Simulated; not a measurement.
# SrInSn (built on the sites of a database entry of SrAlGe): phonon inputs changed, part 2 of 2

Wanted: the effect of changed and faulty phonon settings on SrInSn (built on the sites of a database entry of SrAlGe).

DFT PBE+D3(BJ), scalar-relativistic, plane waves, PAW.

So far, highest frequency on the path or at a solved wavevector (cm⁻¹): step 3 (the dispersion) 187.

The structure was built from a prototype and need not be the compound's stable phase.

**4. Test: one atom moved**

The change under test: one atom moved. Away from rest the second derivatives are not those of a minimum. Against the base run the input also has no q mesh and a cap on SCF iterations.

input.yaml reads:

```yaml
crystal:
  lattice:
    - [4.8274933998, 0.0, 0.0]
    - [-2.4137466999, 4.1807319208, 0.0]
    - [0.0, 0.0, 4.6501985837]
  atoms:
    - { symbol: Sr, position: [0.0165717472, 0.0, 0.0] }
    - { symbol: In, position: [0.6666666667, 0.3333333333, 0.5] }
    - { symbol: Sn, position: [0.3333333333, 0.6666666667, 0.5] }
kpoints:
  mp_grid: { grid: [10, 10, 8] }
hamiltonian:
  xc: pbe
  dispersion: d3bj
scf:
  occupations: { method: methfessel_paxton, width: 0.15 }
  max_iter: 50
output:
  eigenvalues: true
phonons:
  method: dfpt
```

Command:

```console
dft run input.yaml --threads 8 --pin off --max-ram 14336MiB --backend cpu --events-out ev --progress --plain --runs-dir out
```

Numbers of over 12 decimals in the logs are rounded to 6 here.

The log of the run:

```text
[...]
Crystal: 3 atoms, lattice volume = 93.852 Å³
Basis set: ecut = 420 eV, 1803 PW (Γ), exchange–correlation on 72×72×64 points (8 copies of the dense FFT grid, shifted against one another)
Bands: 23, of which v1, the nominal top of the filled ones, is band 19 counted from 1 (18 counted from 0)
Symmetry: 2 space group operations
k-points: 260 of 800 (time reversal used)
[...]
SCF iter   1: F=—  HF=-15168.440700 eV  |F-HF|=—  |Δ(HF+E_count)|=         —  Δρ=2.83e-3  dr2=2.82e-2  ethr=1.77e-3  ⟨swp⟩=8.2  Hψ=34309  notcnv=0
[...]
SCF iter  11: F=-15168.430151 eV  HF=-15168.430151 eV  |F-HF|=0.00e0  |Δ(HF+E_count)|=  3.64e-11  S|Δr|=    0.00e0  Δρ=7.29e-8  dr2=5.26e-12  ethr=1.00e-12  ⟨swp⟩=7.6  Hψ=31276  notcnv=0
[...]
SCF 1 converged in 11 iterations: F = -15168.430151 eV  dr2 = 5.26e-12
[...]
SCF converged after 11 iterations
[...]
Free energy (F): -15168.430151 eV
[...]
Internal energy: -15168.428911 eV  (E = F + TS)
E sigma→0 (E₀):  -15168.429841 eV
Entropy (-TS):   -0.001240 eV (-0.413 meV/atom)
Fermi energy:    9.074478 eV
[...]
--- Band table (eV; the first three rows and the last of 260) ---
  k-point 0: bands = [... 15 lower, 7.7485, 7.7713, 7.8984, 8.1634, 9.6704, 11.3696, 11.4109, 12.0926]
  k-point 1: bands = [... 15 lower, 7.3643, 7.8321, 7.8467, 8.0032, 10.3093, 10.9863, 11.0145, 12.5903]
  k-point 2: bands = [... 15 lower, 6.3094, 8.0335, 8.0524, 8.1771, 10.4786, 10.4802, 11.2149, 12.3974]
  k-point 259: bands = [... 15 lower, 3.3876, 6.6393, 7.2216, 7.8320, 9.6232, 12.4253, 13.4850, 13.6892]
[...]
ASR residual: 2.774e-4 → 0.000e0 eV/Å²; symmetrization residual: 6.512e-5 eV/Å²
[...]
ASR residual per site (eV/Å²): 2.77e-4 4.72e-5 4.35e-5
  Γ frequencies (cm⁻¹): -66.23 0.00 0.00 0.00 97.03 97.49 109.31 185.34 185.65
[...]
```

It took 72 s on 8 threads of Arm Neoverse V2, shared host; peak memory 2.2 GiB; 8.6 min of CPU time.

The run finished. A setting was moved off its sound value on purpose, so it serves as a test and not as the result.

The fault put into the input: an atom off its rest position.

**5. Test: response accuracy high**

The change under test: response accuracy high. The key sets when the response loops end.

input.yaml reads:

```yaml
crystal:
  lattice:
    - [4.8274933998, 0.0, 0.0]
    - [-2.4137466999, 4.1807319208, 0.0]
    - [0.0, 0.0, 4.6501985837]
  atoms:
    - { symbol: Sr, position: [0.0, 0.0, 0.0] }
    - { symbol: In, position: [0.6666666667, 0.3333333333, 0.5] }
    - { symbol: Sn, position: [0.3333333333, 0.6666666667, 0.5] }
kpoints:
  mp_grid: { grid: [10, 10, 8] }
hamiltonian:
  xc: pbe
  dispersion: d3bj
scf:
  occupations: { method: methfessel_paxton, width: 0.15 }
output:
  eigenvalues: true
phonons:
  method: dfpt
  qmesh: [2, 2, 2]
  temperatures: { t_max: 1000, t_step: 50 }
  qpath:
    path:
      - [[0.0, 0.0, 0.0], [0.5, 0.0, 0.0], [0.33333333, 0.33333333, 0.0], [0.0, 0.0, 0.0], [0.0, 0.0, 0.5], [0.5, 0.0, 0.5], [0.33333333, 0.33333333, 0.5], [0.0, 0.0, 0.5]]
      - [[0.5, 0.0, 0.5], [0.5, 0.0, 0.0]]
      - [[0.33333333, 0.33333333, 0.5], [0.33333333, 0.33333333, 0.0]]
    npoints: 10
  response_accuracy: high
```

The log of the run:

```text
[...]
Crystal: 3 atoms, lattice volume = 93.852 Å³
Basis set: ecut = 420 eV, 1803 PW (Γ), exchange–correlation on 72×72×64 points (8 copies of the dense FFT grid, shifted against one another)
Bands: 23, of which v1, the nominal top of the filled ones, is band 19 counted from 1 (18 counted from 0)
Symmetry: 12 space group operations
k-points: 70 of 800 (time reversal used)
[...]
SCF iter   1: F=—  HF=-15168.447947 eV  |F-HF|=—  |Δ(HF+E_count)|=         —  Δρ=2.84e-3  dr2=2.86e-2  ethr=1.77e-3  ⟨swp⟩=8.0  Hψ=9075  notcnv=0
[...]
SCF iter  11: F=-15168.437251 eV  HF=-15168.437251 eV  |F-HF|=0.00e0  |Δ(HF+E_count)|=  2.91e-11  S|Δr|=    0.00e0  Δρ=7.08e-8  dr2=5.26e-12  ethr=1.00e-12  ⟨swp⟩=7.6  Hψ=8161  notcnv=0
[...]
SCF 1 converged in 11 iterations: F = -15168.437251 eV  dr2 = 5.26e-12
[...]
SCF converged after 11 iterations
[...]
Free energy (F): -15168.437251 eV
[...]
Internal energy: -15168.436069 eV  (E = F + TS)
E sigma→0 (E₀):  -15168.436955 eV
Entropy (-TS):   -0.001182 eV (-0.394 meV/atom)
Fermi energy:    9.074963 eV
[...]
--- Band table (eV; the first three rows and the last of 70) ---
  k-point 0: bands = [... 15 lower, 7.7706, 7.7706, 7.8770, 8.1643, 9.6774, 11.3904, 11.3904, 12.0902]
  k-point 1: bands = [... 15 lower, 7.3652, 7.8467, 7.8467, 7.9896, 10.3206, 10.9974, 10.9974, 12.5907]
  k-point 2: bands = [... 15 lower, 6.3092, 8.0524, 8.0524, 8.1639, 10.4784, 10.4784, 11.2186, 12.4280]
  k-point 69: bands = [... 15 lower, 3.0589, 5.9578, 7.3599, 8.0639, 11.1646, 11.6369, 12.5005, 13.6025]
[...]
ASR residual: 2.391e-4 → 0.000e0 eV/Å²; symmetrization residual: 2.016e-7 eV/Å²
[...]
ASR residual per site (eV/Å²): 2.39e-4 4.37e-6 5.57e-5
  Γ frequencies (cm⁻¹): -66.53 0.00 0.00 0.00 97.28 97.28 108.67 185.47 185.47
--- Phonons (arbitrary-q DFPT): 4 irreducible q on the 2×2×2 mesh ---
[...]
interpolated dispersion: 93 rows × 9 modes
[...]
```

The job ended after 2.4 min (8 threads; peak memory 1.3 GiB).

This step gave:

- sum-rule residual before enforcement: 2.39e-4 eV/Å²

Frequencies (cm⁻¹) solved at each irreducible wavevector; negative means imaginary. Frequencies by wavevector, by row:

```tsv
q in reciprocal lattice units	star	mode 1	mode 2	mode 3	mode 4	mode 5	mode 6	mode 7	mode 8	mode 9
0 0 0	1	-66.5	0	0	0	97.3	97.3	108.7	185.5	185.5
0 0 -0.5	1	-67.3	52.2	52.2	62	84.3	84.3	108	185.9	185.9
0 -0.5 0	3	-48.3	35.4	40.4	74.2	83.2	102	123.4	154.5	185.1
0 -0.5 -0.5	3	-58.6	22.6	46.9	83.7	85.9	98	119.1	160.3	182.3
```

Patterns of degenerate modes are one choice out of their space. Modes at Γ, with each element's share of the kinetic energy (negative means imaginary):

```tsv
mode	frequency (cm⁻¹)	symmetry	Sr %	In %	Sn %
1	-66.5	A2''	0	53	47
2	0.0	acoustic	27	36	37
3	0.0	acoustic	27	36	37
4	0.0	acoustic	27	36	37
5	97.3	E'	73	13	14
6	97.3	E'	73	13	14
7	108.7	A2''	73	11	16
8	185.5	E'	0	51	49
9	185.5	E'	0	51	49
```

With response accuracy high the modes on the same q mesh, paired by rank, move by less than 0.1 cm⁻¹.

**6. What came out**

| Quantity | Value |
| --- | --- |
| highest optical mode at the zone centre (no LO-TO term), base | 185 cm⁻¹ |
| lowest optical zone-centre mode, base | -66.5 cm⁻¹ |
| highest optical mode at the zone centre (no LO-TO term), response accuracy high | 185 cm⁻¹ |
| lowest optical zone-centre mode, response accuracy high | -66.5 cm⁻¹ |

**Reading.** With one atom moved the modes at Γ move by up to 0.6 cm⁻¹, so here the doubtful setting does no harm at these points. With response accuracy high the modes on the same q mesh, paired by rank, move by less than 0.1 cm⁻¹. The base run itself has imaginary modes: it ran to its end, but the structure is not a minimum. With no gap, or one that is small against the smearing, the frequencies hang on the k mesh and the smearing, most of all near Kohn anomalies. The phonon runs are without spin polarisation, although the cell has an odd electron count. Spin-orbit coupling is left out, which can matter for the heavy elements here. A phonon run warned that its eigensolver left some bands unconverged in a pass. In the phonons the program treats the change of the C6 weights of the dispersion term with coordination only in part. The starting cell was built on a prototype and not taken from a measurement, so the phase need not exist. These are harmonic frequencies at zero temperature: anharmonic shifts, linewidths and thermal expansion are left out.

[Logs are printed without paths, hosts, clocks, repeated set-up lines and the standing remarks that a program may print on its own settings, such as how far it seeks lower states.]

[Hosts, paths, dates, database ids (printed as entryN), source tags and the programs' standing remarks are cut or masked in the printed files.]
